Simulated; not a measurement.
Computed results, one entry a study.

**Gap series from Cu(111) / 4.75 Å vacuum / Cu(111)**

The cell holds 24 atoms: 24 Cu. Its edges and angles: a = 2.556 Å, b = 2.556 Å, c = 64.666 Å, α = 90.0°, β = 90.0°, γ = 120.0°. It derives from Cu. Regions: left lead, 12 atoms (12 Cu); right lead, 12 atoms (12 Cu). Vacuum lies along c.

```
method                                        : plane-wave DFT, PBEsol, PAW files; density and current solved under bias between two reservoirs (Landauer), atoms on ideal sites; PAW set soft_1
program                                       : unnamed code
settings of one run                           : cutoff 420 eV, 9×9×1 k-mesh, Fermi-Dirac occupations, smearing width 0.1 eV, left face Cu(111), right face Cu(111), gap 4.75 A, plane to plane, PAW set soft 1
cost                                          : 3 runs, 15 min in all on 4 threads of Arm Neoverse V2, shared host (the runs of this entry)
notes                                         : The program’s warnings: xc potential rough in thin density.
I/V at 0.6 V, gap 3.25 Å                      : 0.3926 G0 per cell
I/V at 0.6 V, gap 4.75 Å                      : 0.03879 G0 per cell
I/V at 0.6 V, gap 6.5 Å                       : 9.05e-4 G0 per cell
decay constant β over all gaps                : 1.88 Å⁻¹
decay constant β between the two widest gaps  : 2.15 Å⁻¹
apparent barrier ħ²β²/8m from the widest gaps : 4.39 eV
```

Between the two widest gaps the current (at 0.6 V) falls by a factor of 8.6 per ångström (β = 2.1 Å⁻¹), an apparent barrier of 4.4 eV. The gaps are counted from plane to plane of nuclei.

[Logs are printed without paths, hosts, clocks, repeated set-up lines and the standing remarks that a program may print on its own settings, such as how far it seeks lower states.]

[Hosts, paths, dates, database ids (printed as entryN), source tags and the programs' standing remarks are cut or masked in the printed files.]
